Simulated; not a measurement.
# (AlN)3(ZnO)1 [0001] superlattice, started as wurtzite: the cell at rest, part 2 of 2

Aim: bring (AlN)3(ZnO)1 [0001] superlattice, started as wurtzite to small forces and stress, as phonons need.

DFT PBEsol, scalar-relativistic, plane waves, PAW.

So far. Step 2 (A coarse first look): The coarse mesh shows no gap and a pressure of 1.7 GPa.

The structure was built from a prototype and need not be the compound's stable phase.

### 4. Relaxation (continued)

Valence density in the ac plane at fractional y = 0.333, with atoms of Al and N and O and Zn within 0.2 Å of it. It is the smooth field of the valence electrons, not physical close to the nuclei.

Ten steps, logarithmic in the rise over the least value, from '0' (0 e/Å³) to '9' (33 e/Å³), each cell a mean:
```
1000011345666532
0000001235555421
0000000112222110
0000000000010000
0000000012222110
1000011235776421
1111112257998532
1111111235665321
1111111111111111
0000000000000000
0000000000000000
0000001112222211
1000011234444322
1000011245555432
0000001233444321
0000000112222110
0000000000000000
0001000000000000
1111111100000001
1111111100000001
0111110000000000
0000000000000000
0000000011111110
1000001234554321
```
Columns run along a (3.2 Å), rows up along c (10.2 Å). Atoms in or near the plane, at fractional coordinates: Al at (0.67, 0.25), N at (0.67, 0.43), O at (0.67, 0.96), Zn at (0.67, 0.72).

ELF in the ac plane at fractional y = 0.333, with atoms of Al and N and O and Zn within 0.2 Å of it. It is the smooth field of the valence electrons, not physical close to the nuclei.

Values, 24 rows by 16 columns, each cell a mean:
```
0.60 0.35 0.16 0.13 0.26 0.53 0.72 0.81 0.81 0.67 0.42 0.37 0.60 0.78 0.82 0.75
0.46 0.25 0.13 0.12 0.19 0.39 0.60 0.74 0.81 0.79 0.73 0.71 0.77 0.81 0.77 0.65
0.18 0.10 0.07 0.07 0.09 0.15 0.26 0.41 0.55 0.65 0.70 0.70 0.67 0.59 0.46 0.31
0.08 0.07 0.07 0.07 0.07 0.08 0.09 0.10 0.12 0.15 0.16 0.16 0.15 0.13 0.11 0.09
0.15 0.17 0.19 0.19 0.18 0.16 0.15 0.15 0.16 0.15 0.13 0.13 0.14 0.16 0.15 0.14
0.21 0.31 0.39 0.40 0.35 0.26 0.20 0.18 0.11 0.05 0.03 0.02 0.04 0.09 0.16 0.19
0.29 0.47 0.57 0.58 0.51 0.36 0.24 0.16 0.05 0.00 0.00 0.00 0.00 0.03 0.12 0.20
0.36 0.55 0.62 0.63 0.58 0.44 0.28 0.20 0.13 0.07 0.04 0.04 0.06 0.11 0.17 0.22
0.37 0.49 0.55 0.56 0.52 0.42 0.29 0.19 0.17 0.18 0.19 0.19 0.18 0.17 0.17 0.23
0.24 0.33 0.40 0.41 0.36 0.28 0.20 0.14 0.11 0.10 0.10 0.10 0.10 0.11 0.12 0.17
0.18 0.17 0.17 0.18 0.17 0.18 0.20 0.22 0.25 0.27 0.28 0.28 0.27 0.26 0.23 0.20
0.46 0.27 0.13 0.12 0.21 0.40 0.56 0.65 0.70 0.72 0.72 0.72 0.72 0.71 0.67 0.59
0.70 0.45 0.21 0.17 0.34 0.64 0.79 0.84 0.83 0.72 0.54 0.51 0.66 0.80 0.84 0.80
0.66 0.42 0.20 0.17 0.32 0.60 0.76 0.81 0.78 0.54 0.22 0.17 0.43 0.73 0.81 0.78
0.49 0.26 0.13 0.11 0.20 0.42 0.63 0.75 0.81 0.80 0.75 0.73 0.78 0.81 0.78 0.67
0.25 0.13 0.07 0.07 0.11 0.21 0.38 0.59 0.74 0.83 0.86 0.86 0.84 0.78 0.65 0.45
0.18 0.18 0.18 0.18 0.18 0.18 0.19 0.20 0.22 0.23 0.22 0.22 0.23 0.23 0.20 0.19
0.49 0.53 0.53 0.53 0.53 0.51 0.42 0.22 0.04 0.03 0.05 0.06 0.03 0.01 0.12 0.36
0.71 0.72 0.71 0.71 0.71 0.71 0.66 0.48 0.19 0.03 0.03 0.03 0.02 0.08 0.38 0.65
0.65 0.68 0.69 0.69 0.68 0.66 0.60 0.49 0.32 0.15 0.06 0.05 0.09 0.23 0.44 0.59
0.46 0.54 0.58 0.59 0.56 0.49 0.39 0.28 0.19 0.13 0.09 0.09 0.11 0.16 0.24 0.35
0.22 0.31 0.39 0.40 0.35 0.26 0.18 0.12 0.11 0.11 0.12 0.12 0.11 0.10 0.11 0.15
0.18 0.16 0.16 0.16 0.16 0.17 0.22 0.31 0.42 0.52 0.58 0.59 0.54 0.46 0.34 0.24
0.46 0.25 0.12 0.10 0.18 0.38 0.58 0.71 0.79 0.80 0.77 0.77 0.79 0.80 0.74 0.63
```
Columns run along a (3.2 Å), rows up along c (10.2 Å). Atoms in or near the plane, at fractional coordinates: Al at (0.67, 0.25), N at (0.67, 0.43), O at (0.67, 0.96), Zn at (0.67, 0.72).

In this step the volume went from 11.01 to 11.02 Å³/atom.

### 5. Tight relaxation

Phonons need a cell at rest on their own settings, so the relaxation is repeated with tight tolerances on forces and stress, using the mesh and the filling of the phonon run that follows.

Input file input.yaml:

```yaml
crystal:
  lattice:
    - [3.1665108381, 0.0, 0.0]
    - [-1.5832554191, 2.7422788271, 0.0]
    - [0.0, 0.0, 10.1571514814]
  atoms:
    - { symbol: Al, position: [0.3333333333, 0.6666666667, 0.0049667152] }
    - { symbol: Al, position: [0.6666666667, 0.3333333333, 0.2520830331] }
    - { symbol: Al, position: [0.3333333333, 0.6666666667, 0.4998199779] }
    - { symbol: "N", position: [0.3333333333, 0.6666666667, 0.1877887601] }
    - { symbol: "N", position: [0.6666666667, 0.3333333333, 0.4349725134] }
    - { symbol: "N", position: [0.3333333333, 0.6666666667, 0.6835302589] }
    - { symbol: O, position: [0.6666666667, 0.3333333333, 0.9634551323] }
    - { symbol: Zn, position: [0.6666666667, 0.3333333333, 0.7233836092] }
kpoints:
  mp_grid: { grid: [15, 15, 4] }
hamiltonian:
  xc: pbesol
scf:
  occupations: { method: methfessel_paxton, width: 0.2 }
output:
  forces: true
  stress: true
  eigenvalues: true
relax:
  adjacent_minimum: "off"
  f_tol: 0.001
  max_steps: 60
  cell: { stress_tol: 0.01 }
```

Started as:

```console
$ dft run input.yaml --threads 8 --pin off --max-ram 14336MiB --backend cpu --events-out ev --progress --plain --runs-dir out
```

Numbers of over 12 decimals in the logs are rounded to 6 here.

Log:

```text
[...]
Crystal: 8 atoms, lattice volume = 88.199 Å³
Basis set: ecut = 420 eV, 1701 PW (Γ), exchange–correlation on 48×48×144 points (8 copies of the dense FFT grid, shifted against one another)
Bands: 29, of which v1, the nominal top of the filled ones, is band 21 counted from 1 (20 counted from 0)
Symmetry: 6 space group operations
[...]
k-points: 100 of 900 (time reversal used)
[...]
atoms:
    - { symbol: Al, position: [0.333333, 0.666667, 0.00521288] }
    - { symbol: Al, position: [0.666667, 0.333333, 0.252158] }
    - { symbol: Al, position: [0.333333, 0.666667, 0.499722] }
    - { symbol: N, position: [0.333333, 0.666667, 0.187889] }
    - { symbol: N, position: [0.666667, 0.333333, 0.434898] }
    - { symbol: N, position: [0.333333, 0.666667, 0.683278] }
    - { symbol: O, position: [0.666667, 0.333333, 0.963564] }
    - { symbol: Zn, position: [0.666667, 0.333333, 0.723278] }
[key lines of the parts left out:]
SCF converged after 9 iterations
Free energy (F): -6558.705740 eV
Fermi energy:    9.623627 eV
P = ⅓ Tr σ = -0.0007 GPa (-0.007 kbar)
```

Run time: 28 s. Hardware: 8 threads of Intel Xeon Platinum 8259CL at 2.50GHz (Skylake/Cascade Lake), shared host; peak memory 0.69 GiB.

Little changed from the start: no atom moved by 0.005 Å and no cell edge by 0.1 %.

Numbers from this step:

- pressure: -6.60e-4 GPa
- volume per atom: 11.03 Å³

The largest force component left is 0.63 meV/Å and the pressure is -0.001 GPa, within the tolerances set. The cell now holds 11.03 Å³/atom.

### 6. Results

| Quantity | Value |
| --- | --- |
| space group after relaxation (within 0.01 Å) | P3m1 |
| lattice constant a | 3.166 Å |
| lattice constant b | 3.166 Å |
| lattice constant c | 10.166 Å |
| volume per atom | 11.0 Å³ |

In words: The largest force component left is 0.63 meV/Å and the pressure is -0.001 GPa, within the tolerances set. The cell now holds 11.03 Å³/atom. The relaxation keeps the symmetry of its start, so it says nothing on stability against lower symmetry. The starting cell was built on a prototype and not taken from a measurement, so the phase need not exist.

[Logs are printed without paths, hosts, clocks, repeated set-up lines and the standing remarks that a program may print on its own settings, such as how far it seeks lower states.]

[Hosts, paths, dates, database ids (printed as entryN), source tags and the programs' standing remarks are cut or masked in the printed files.]
